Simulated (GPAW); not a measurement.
**hexane-1,6-dithiol between two Ag chains: converging a transmission**

How do the numerical settings move the conductance of hexane-1,6-dithiol between two Ag chains?

Method: GPAW LCAO, PAW setups; Landauer transmission from Green's functions with principal layers (ASE), zero bias, in GPAW 26.7.0.

Most raw output is cut from this account.

## (1) The structure

The cell holds 32 atoms: 12 Ag, 2 S, 12 H and 6 C. Its edges and angles: a = 12.482 Å, b = 10.338 Å, c = 42.262 Å, α = 90.0°, β = 90.0°, γ = 90.0°. Regions: left lead, 6 atoms (6 Ag); channel, 20 atoms (2 S, 12 H and 6 C); right lead, 6 atoms (6 Ag). Vacuum lies along a and b. The structure is stacked along c, and the current runs across the ab planes.

## (2) The reference run

All settings start at ordinary values; they are then varied in turn, with meshes following the cell where its length changes.

Contents of run.py:

```python
import json
import numpy as np
from ase import Atoms
from ase.transport.calculators import TransportCalculator
from gpaw import GPAW, FermiDirac
from gpaw.lcao.tools import get_lcao_hamiltonian
from scipy.linalg import eigh

# The junction with lead layers at both ends, along the third cell vector
device = Atoms(
    ['Ag', 'Ag', 'Ag', 'Ag', 'Ag', 'Ag', 'S', 'H', 'C', 'H', 'H', 'C', 'H', 'H', 'C', 'H', 'H', 'C', 'H', 'H', 'C', 'H', 'H', 'C', 'H', 'S', 'Ag', 'Ag', 'Ag', 'Ag', 'Ag', 'Ag'],
    positions=[
        [6.24094, 5.16901, 1.33000],
        [6.24094, 5.16901, 3.99000],
        [6.24094, 5.16901, 6.65000],
        [6.24094, 5.16901, 9.31000],
        [6.24094, 5.16901, 11.97000],
        [6.24094, 5.16901, 14.63000],
        [7.47113, 5.09213, 16.73578],
        [6.33224, 6.58729, 18.22548],
        [6.68979, 5.55586, 18.30717],
        [5.82190, 4.90811, 18.46698],
        [8.55348, 6.06410, 19.28198],
        [7.68278, 5.41968, 19.45769],
        [8.04715, 4.38647, 19.52082],
        [6.66687, 6.83702, 20.73472],
        [7.03385, 5.80486, 20.78982],
        [6.16469, 5.16174, 20.97430],
        [8.89146, 6.31885, 21.76537],
        [8.02326, 5.67428, 21.94932],
        [8.39179, 4.64263, 22.00346],
        [7.00368, 7.08802, 23.21903],
        [7.37389, 6.05690, 23.28194],
        [6.50704, 5.40772, 23.45890],
        [9.23187, 6.58192, 24.26861],
        [8.36969, 5.92738, 24.43131],
        [8.73503, 4.89866, 24.51222],
        [7.59261, 6.38738, 26.00654],
        [6.24094, 5.16901, 27.63201],
        [6.24094, 5.16901, 30.29201],
        [6.24094, 5.16901, 32.95201],
        [6.24094, 5.16901, 35.61201],
        [6.24094, 5.16901, 38.27201],
        [6.24094, 5.16901, 40.93201]],
    cell=[[12.48187, 0.0, 0.0], [0.0, 10.33802, 0.0], [0.0, 0.0, 42.26201]],
    pbc=True)

# One principal layer of the lead: the first 4 atoms of the device
lead = Atoms(
    ['Ag', 'Ag', 'Ag', 'Ag'],
    positions=[
        [6.24094, 5.16901, 1.33000],
        [6.24094, 5.16901, 3.99000],
        [6.24094, 5.16901, 6.65000],
        [6.24094, 5.16901, 9.31000]],
    cell=[[12.48187, 0.0, 0.0], [0.0, 10.33802, 0.0], [0.0, 0.0, 10.64]],
    pbc=True)

settings = dict(mode='lcao', basis='dzp', xc='LDA', h=0.2,
                occupations=FermiDirac(0.1), maxiter=250,
                mixer=dict(beta=0.1, nmaxold=8, weight=100.0),
                convergence=dict(density=0.0001))
energies = np.arange(-3, 3 + 1e-9, 0.075)
eta = 0.0001
n1, n2 = 1, 1
# k and -k transmit alike, so half of the mesh across the current serves
mesh = [(i, j) for i in range(n1) for j in range(n2) if (i, j) <= (-i % n1, -j % n2)]
weights = np.array([1 if (i, j) == (-i % n1, -j % n2) else 2 for i, j in mesh]) / (n1 * n2)

# [... helper functions left out ...]
fermi_lead = ground_state(lead, (1, 1, 11), 'lead.txt')
fermi_device = ground_state(device, (1, 1, 2), 'device.txt')
# [... loop over the mesh left out, but for ...]
        # Shift the lead onto the potential of the device's first layer
        shift = ((H[:, 0, 0] - H0[:, 0, 0]) / S0[0, 0]).real.mean()
# [...]
kT = 8.617333e-5 * 300
bias = [0.1, 0.2, 0.5, 1.0, 1.5, 2.0]
# [... integrals and printing left out ...]
```

The run is started by

```bash
OMP_NUM_THREADS=1 OPENBLAS_NUM_THREADS=2 python run.py
```

The job ended after 3.7 min (2 threads of Intel Xeon Platinum 8175M at 2.50GHz (Skylake/Cascade Lake), shared host; peak memory 2.2 GiB).

Numbers from this step:

```yaml
conductance: 0.009872 G₀
thermopower: 91.95 μV/K
largest_coupling_past_the_next_principal_layer: 3.39e-5 eV
largest_misfit_of_the_first_principal_layer: 0.1303 eV
shift_that_aligns_the_lead: 0.005331 eV
basis_functions_of_the_junction: 488
basis_functions_of_a_principal_layer: 108
transmission_at_the_fermi_level_one_spin: 0.008119
open_channels_of_the_lead_at_the_fermi_level_one_spin: 1
```

One spin. Transmission, zone mean against energy, zero at the Fermi level:

| energy (eV) | transmission, zone mean |
| --- | --- |
| -3.00 | 0.538 |
| -2.92 | 0.619 |
| -2.85 | 0.327 |
| -2.70 | 0.0198 |
| -2.55 | 0.135 |
| -2.40 | 0.918 |
| -2.33 | 0.673 |
| -2.17 | 0.145 |
| -2.10 | 0.361 |
| -2.02 | 0.0621 |
| -1.88 | 0.0248 |
| -1.73 | 0.00865 |
| -1.57 | 6.4e-5 |
| -1.35 | 0 |
| -1.20 | 0 |
| -1.05 | 9.7e-11 |
| -0.90 | 0.0203 |
| -0.75 | 0.0210 |
| -0.60 | 0.00647 |
| -0.38 | 0.00966 |
| -0.23 | 0.357 |
| -0.07 | 0.0176 |
| 0.00 | 0.00812 |
| 0.07 | 0.00465 |
| 0.23 | 0.00203 |
| 0.38 | 0.00110 |
| 0.60 | 5.6e-4 |
| 0.75 | 3.9e-4 |
| 0.90 | 2.9e-4 |
| 1.05 | 2.2e-4 |
| 1.20 | 1.7e-4 |
| 1.35 | 1.3e-4 |
| 1.57 | 9.2e-5 |
| 1.73 | 7.1e-5 |
| 1.88 | 5.4e-5 |
| 2.02 | 4.0e-5 |
| 2.17 | 2.8e-5 |
| 2.33 | 1.9e-5 |
| 2.55 | 7.6e-6 |
| 2.70 | 2.6e-6 |
| 2.85 | 1.2e-7 |
| 3.00 | 1.3e-6 |

Crossings of the lead's bands, unfolded to its shortest repeat. Open channels, zone mean against energy, zero at the Fermi level:

energy (eV), open channels, zone mean and a bar:
```
    -3.00       3.00 ##################
    -2.85       3.00 ##################
    -2.70       3.00 ##################
    -2.55       3.00 ##################
    -2.33       5.00 ##############################
    -2.17       5.00 ##############################
    -2.02       3.00 ##################
    -1.88       3.00 ##################
    -1.73       3.00 ##################
    -1.57       1.00 ######
    -1.35       0.00 
    -1.20       0.00 
    -1.05       0.00 
    -0.90       1.00 ######
    -0.75       1.00 ######
    -0.60       1.00 ######
    -0.38       1.00 ######
    -0.23       1.00 ######
    -0.07       1.00 ######
     0.00       1.00 ######
     0.07       1.00 ######
     0.23       1.00 ######
     0.38       1.00 ######
     0.60       1.00 ######
     0.75       1.00 ######
     0.90       1.00 ######
     1.05       1.00 ######
     1.20       1.00 ######
     1.35       1.00 ######
     1.57       1.00 ######
     1.73       1.00 ######
     1.88       1.00 ######
     2.02       1.00 ######
     2.17       1.00 ######
     2.33       1.00 ######
     2.55       1.00 ######
     2.70       1.00 ######
     2.85       1.00 ######
     3.00       1.00 ######
```

Not self-consistent under bias; the bias window is split evenly. Table of current through one cell, from the zero-bias transmission by bias:

| bias (V) | current through one cell, from the zero-bias transmission (μA) |
| --- | --- |
| 0.100 | 0.0824 |
| 0.200 | 0.209 |
| 0.500 | 1.64 |
| 1.000 | 2.35 |
| 1.500 | 2.55 |
| 2.000 | 2.89 |

Couplings past the next layer reach 3.4e-5 eV, small enough to drop; the matrix elements of the cell's first layer differ from the bulk lead's by up to 0.13 eV. That layer keeps its own values in the calculation, and only beyond it is the lead taken as perfect. The Fermi levels of lead and junction count from different zeros of potential, one for each periodic cell; with both set to zero, the small remaining shift is what aligns them. By hand: G = 0.009872 × 77.48 μS = 0.765 μS, a resistance of 1307 kΩ; at 0.1 V a linear junction would pass 0.0765 μA, and the integral over the bias window gives 0.0824 μA. Mott's formula, S = -(π²/3)(k_B²T/e) d ln T/dE, has the prefactor 7.33 μV/K·eV at 300 K; T = 0.01759 at -0.075 eV and 0.004646 at 0.075 eV give a slope of -8.88 per eV and S = 65.0 μV/K, beside 91.9 μV/K from the thermal integral, which interpolates the same grid.

## (3) Energy step: de = 0.2

The thermal integrals interpolate T(E), so the step must resolve what lies within a few kT of the Fermi level.

Changes to run.py since step 2:

```diff
@@ -62,3 +62,3 @@
                 convergence=dict(density=0.0001))
-energies = np.arange(-3, 3 + 1e-9, 0.075)
+energies = np.arange(-3, 3 + 1e-9, 0.2)
 eta = 0.0001
```

It took 3.4 min on 2 threads; peak memory 2.2 GiB.

This step gave:

```yaml
conductance: 0.01284 G₀
```

One spin. Transmission, zone mean against energy, zero at the Fermi level:

| energy (eV) | transmission, zone mean |
| --- | --- |
| -3.00 | 0.538 |
| -2.80 | 0.233 |
| -2.40 | 0.918 |
| -2.20 | 0.168 |
| -1.80 | 0.0158 |
| -1.60 | 1.1e-4 |
| -1.20 | 0 |
| -1.00 | 0.00202 |
| -0.80 | 0.0275 |
| -0.40 | 0.00752 |
| -0.20 | 0.314 |
| 0.00 | 0.00812 |
| 0.20 | 0.00229 |
| 0.40 | 0.00101 |
| 0.80 | 3.5e-4 |
| 1.00 | 2.4e-4 |
| 1.20 | 1.7e-4 |
| 1.60 | 8.8e-5 |
| 1.80 | 6.2e-5 |
| 2.20 | 2.7e-5 |
| 2.40 | 1.5e-5 |
| 2.80 | 6.3e-7 |
| 3.00 | 1.3e-6 |

Not self-consistent under bias; the bias window is split evenly. The current through one cell, from the zero-bias transmission by bias:

| bias (V) | current through one cell, from the zero-bias transmission (μA) |
| --- | --- |
| 0.100 | 0.113 |
| 0.200 | 0.313 |
| 0.500 | 2.01 |
| 1.000 | 2.73 |
| 1.500 | 2.94 |
| 2.000 | 3.17 |

The conductance, 0.0128 G₀, lies 30 % above that of the base run.

## (4) Varying the energy step: de = 0.1

Changes to run.py since step 3:

```diff
@@ -62,3 +62,3 @@
                 convergence=dict(density=0.0001))
-energies = np.arange(-3, 3 + 1e-9, 0.2)
+energies = np.arange(-3, 3 + 1e-9, 0.1)
 eta = 0.0001
```

Elapsed: 3.6 min, on 2 threads; peak memory 2.2 GiB.

This step gave:

```yaml
conductance: 0.01018 G₀
```

One spin. Transmission, zone mean against energy, zero at the Fermi level:

| energy (eV) | transmission, zone mean |
| --- | --- |
| -3.00 | 0.538 |
| -2.80 | 0.233 |
| -2.70 | 0.0198 |
| -2.50 | 0.257 |
| -2.40 | 0.918 |
| -2.20 | 0.168 |
| -2.10 | 0.361 |
| -2.00 | 0.0531 |
| -1.90 | 0.0288 |
| -1.70 | 0.00641 |
| -1.50 | 7.7e-6 |
| -1.40 | 0 |
| -1.20 | 0 |
| -1.10 | 0 |
| -0.90 | 0.0203 |
| -0.70 | 0.0142 |
| -0.60 | 0.00647 |
| -0.40 | 0.00752 |
| -0.20 | 0.314 |
| -0.10 | 0.0249 |
| 0.00 | 0.00812 |
| 0.10 | 0.00396 |
| 0.20 | 0.00229 |
| 0.40 | 0.00101 |
| 0.60 | 5.6e-4 |
| 0.70 | 4.4e-4 |
| 0.90 | 2.9e-4 |
| 1.10 | 2.0e-4 |
| 1.20 | 1.7e-4 |
| 1.40 | 1.2e-4 |
| 1.50 | 1.0e-4 |
| 1.70 | 7.4e-5 |
| 1.90 | 5.1e-5 |
| 2.00 | 4.2e-5 |
| 2.20 | 2.7e-5 |
| 2.40 | 1.5e-5 |
| 2.50 | 9.7e-6 |
| 2.70 | 2.6e-6 |
| 2.80 | 6.3e-7 |
| 3.00 | 1.3e-6 |

Crossings of the lead's bands, unfolded to its shortest repeat. Table of open channels, zone mean by energy, zero at the Fermi level:

energy (eV), open channels, zone mean and a bar:
```
    -3.00       3.00 ##################
    -2.80       3.00 ##################
    -2.70       3.00 ##################
    -2.50       3.00 ##################
    -2.40       3.00 ##################
    -2.20       5.00 ##############################
    -2.00       3.00 ##################
    -1.90       3.00 ##################
    -1.70       3.00 ##################
    -1.50       1.00 ######
    -1.40       0.00 
    -1.20       0.00 
    -1.10       0.00 
    -0.90       1.00 ######
    -0.70       1.00 ######
    -0.60       1.00 ######
    -0.40       1.00 ######
    -0.20       1.00 ######
    -0.10       1.00 ######
     0.00       1.00 ######
     0.10       1.00 ######
     0.20       1.00 ######
     0.40       1.00 ######
     0.60       1.00 ######
     0.70       1.00 ######
     0.90       1.00 ######
     1.10       1.00 ######
     1.20       1.00 ######
     1.40       1.00 ######
     1.50       1.00 ######
     1.70       1.00 ######
     1.90       1.00 ######
     2.00       1.00 ######
     2.20       1.00 ######
     2.40       1.00 ######
     2.50       1.00 ######
     2.70       1.00 ######
     2.80       1.00 ######
     3.00       1.00 ######
```

Not self-consistent under bias; the bias window is split evenly. Table of current through one cell, from the zero-bias transmission by bias:

| bias (V) | current through one cell, from the zero-bias transmission (μA) |
| --- | --- |
| 0.100 | 0.0857 |
| 0.200 | 0.224 |
| 0.500 | 1.65 |
| 1.000 | 2.24 |
| 1.500 | 2.44 |
| 2.000 | 2.77 |

The conductance, 0.0102 G₀, lies 3.1 % above that of the base run.

## (5) Varying the energy step: de = 0.025

Changes to run.py since step 4:

```diff
@@ -62,3 +62,3 @@
                 convergence=dict(density=0.0001))
-energies = np.arange(-3, 3 + 1e-9, 0.1)
+energies = np.arange(-3, 3 + 1e-9, 0.025)
 eta = 0.0001
```

Wall time 4.3 min (2 threads); peak memory 2.2 GiB.

The conductance, 0.00961 G₀, lies 2.7 % below that of the base run.

## (6) Energy step: de = 0.0125

Changes to run.py since step 5:

```diff
@@ -62,3 +62,3 @@
                 convergence=dict(density=0.0001))
-energies = np.arange(-3, 3 + 1e-9, 0.025)
+energies = np.arange(-3, 3 + 1e-9, 0.0125)
 eta = 0.0001
```

It took 5.8 min on 2 threads; peak memory 2.2 GiB.

One spin. Transmission, zone mean against energy, zero at the Fermi level:

| energy (eV) | transmission, zone mean |
| --- | --- |
| -3.000 | 0.538 |
| -2.925 | 0.619 |
| -2.900 | 0.412 |
| -2.800 | 0.233 |
| -2.700 | 0.0198 |
| -2.600 | 0.0599 |
| -2.500 | 0.257 |
| -2.400 | 0.918 |
| -2.388 | 0.987 |
| -2.362 | 0.903 |
| -2.300 | 0.478 |
| -2.200 | 0.168 |
| -2.100 | 0.361 |
| -2.000 | 0.0531 |
| -1.900 | 0.0288 |
| -1.800 | 0.0158 |
| -1.700 | 0.00641 |
| -1.600 | 1.1e-4 |
| -1.500 | 7.7e-6 |
| -1.400 | 0 |
| -1.300 | 0 |
| -1.200 | 0 |
| -1.100 | 0 |
| -1.000 | 0.00202 |
| -0.900 | 0.0203 |
| -0.800 | 0.0275 |
| -0.700 | 0.0142 |
| -0.600 | 0.00647 |
| -0.500 | 0.00477 |
| -0.400 | 0.00752 |
| -0.300 | 0.0323 |
| -0.212 | 0.411 |
| -0.200 | 0.314 |
| -0.100 | 0.0249 |
| 0.000 | 0.00812 |
| 0.100 | 0.00396 |
| 0.200 | 0.00229 |
| 0.300 | 0.00146 |
| 0.400 | 0.00101 |
| 0.500 | 7.3e-4 |
| 0.600 | 5.6e-4 |
| 0.700 | 4.4e-4 |
| 0.800 | 3.5e-4 |
| 0.900 | 2.9e-4 |
| 1.000 | 2.4e-4 |
| 1.100 | 2.0e-4 |
| 1.200 | 1.7e-4 |
| 1.300 | 1.4e-4 |
| 1.400 | 1.2e-4 |
| 1.500 | 1.0e-4 |
| 1.600 | 8.8e-5 |
| 1.700 | 7.4e-5 |
| 1.800 | 6.2e-5 |
| 1.900 | 5.1e-5 |
| 2.000 | 4.2e-5 |
| 2.100 | 3.4e-5 |
| 2.200 | 2.7e-5 |
| 2.300 | 2.0e-5 |
| 2.400 | 1.5e-5 |
| 2.500 | 9.7e-6 |
| 2.600 | 5.7e-6 |
| 2.700 | 2.6e-6 |
| 2.800 | 6.3e-7 |
| 2.900 | 1.2e-8 |
| 3.000 | 1.3e-6 |

The conductance, 0.00964 G₀, lies 2.3 % below that of the base run.

## (7) Convergence in the energy step

The runs and the base run on one axis.

This step: convergence of the conductance (GPAW 26.7.0).

The conductance by energy step:

| energy step (eV) | conductance (G₀) |
| --- | --- |
| 0.0125 | 0.00964 |
| 0.0250 | 0.00961 |
| 0.0750 | 0.00987 |
| 0.1000 | 0.0102 |
| 0.2000 | 0.0128 |

## (8) Varying the smearing: width = 0.01

Smearing helps the SCF of a metal converge, but it blurs occupations at band edges near the Fermi level.

This step: GPAW LCAO, PAW setups; Landauer transmission from Green's functions with principal layers (ASE), zero bias (GPAW 26.7.0).

Changes to run.py since step 6:

```diff
@@ -59,6 +59,6 @@
 settings = dict(mode='lcao', basis='dzp', xc='LDA', h=0.2,
-                occupations=FermiDirac(0.1), maxiter=250,
+                occupations=FermiDirac(0.01), maxiter=250,
                 mixer=dict(beta=0.1, nmaxold=8, weight=100.0),
                 convergence=dict(density=0.0001))
-energies = np.arange(-3, 3 + 1e-9, 0.0125)
+energies = np.arange(-3, 3 + 1e-9, 0.075)
 eta = 0.0001
```

Wall time 5.1 min (2 threads); peak memory 2.2 GiB.

This step gave:

| Property | Result |
| --- | --- |
| conductance | 0.06577 G₀ |
| largest misfit of the first principal layer | 0.1272 eV |
| shift that aligns the lead | -0.06712 eV |
| transmission at the Fermi level (one spin) | 0.02662 |

One spin. Table of transmission, zone mean by energy, zero at the Fermi level:

| energy (eV) | transmission, zone mean |
| --- | --- |
| -3.00 | 0.699 |
| -2.85 | 0.533 |
| -2.70 | 0.0173 |
| -2.55 | 0.188 |
| -2.33 | 0.879 |
| -2.17 | 0.452 |
| -2.02 | 0.128 |
| -1.88 | 0.0501 |
| -1.73 | 0.0106 |
| -1.57 | 4.4e-5 |
| -1.35 | 0 |
| -1.20 | 0 |
| -1.05 | 7.8e-5 |
| -0.90 | 0.00349 |
| -0.75 | 0.0193 |
| -0.60 | 0.00692 |
| -0.38 | 0.00228 |
| -0.23 | 0.00803 |
| -0.07 | 0.437 |
| 0.00 | 0.0266 |
| 0.07 | 0.00762 |
| 0.23 | 0.00211 |
| 0.38 | 0.00100 |
| 0.60 | 5.0e-4 |
| 0.75 | 3.6e-4 |
| 0.90 | 2.7e-4 |
| 1.05 | 2.0e-4 |
| 1.20 | 1.6e-4 |
| 1.35 | 1.2e-4 |
| 1.57 | 8.1e-5 |
| 1.73 | 6.2e-5 |
| 1.88 | 4.7e-5 |
| 2.02 | 3.4e-5 |
| 2.17 | 2.4e-5 |
| 2.33 | 1.6e-5 |
| 2.55 | 6.0e-6 |
| 2.70 | 1.8e-6 |
| 2.85 | 1.1e-8 |
| 3.00 | 2.0e-6 |

Crossings of the lead's bands, unfolded to its shortest repeat. Open channels, zone mean against energy, zero at the Fermi level:

| energy (eV) | open channels, zone mean |
| --- | --- |
| -3.0000 | 3 |
| -2.7750 | 3 |
| -2.4750 | 3 |
| -2.2500 | 5 |
| -2.0250 | 3 |
| -1.7250 | 3 |
| -1.5000 | 0 |
| -1.2750 | 0 |
| -0.9750 | 1 |
| -0.7500 | 1 |
| -0.5250 | 1 |
| -0.2250 | 1 |
| 0.0000 | 1 |
| 0.2250 | 1 |
| 0.5250 | 1 |
| 0.7500 | 1 |
| 0.9750 | 1 |
| 1.2750 | 1 |
| 1.5000 | 1 |
| 1.7250 | 1 |
| 2.0250 | 1 |
| 2.2500 | 1 |
| 2.4750 | 1 |
| 2.7750 | 1 |
| 3.0000 | 1 |

Not self-consistent under bias; the bias window is split evenly. The current through one cell, from the zero-bias transmission by bias:

| bias (V) | current through one cell, from the zero-bias transmission (μA) |
| --- | --- |
| 0.100 | 0.579 |
| 0.200 | 1.31 |
| 0.500 | 2.06 |
| 1.000 | 2.15 |
| 1.500 | 2.35 |
| 2.000 | 2.49 |

The conductance, 0.0658 G₀, lies a factor of 6.7 above that of the base run. One computed point stands apart from its neighbours (T = 0.437 at -0.075 eV, between 0.0381 and 0.0266), which enters the thermal average.

(Continued in part 2 of 3.)

[Logs are printed without paths, hosts, clocks, repeated set-up lines and the standing remarks that a program may print on its own settings, such as how far it seeks lower states.]

[Hosts, paths, dates, database ids (printed as entryN), source tags and the programs' standing remarks are cut or masked in the printed files.]
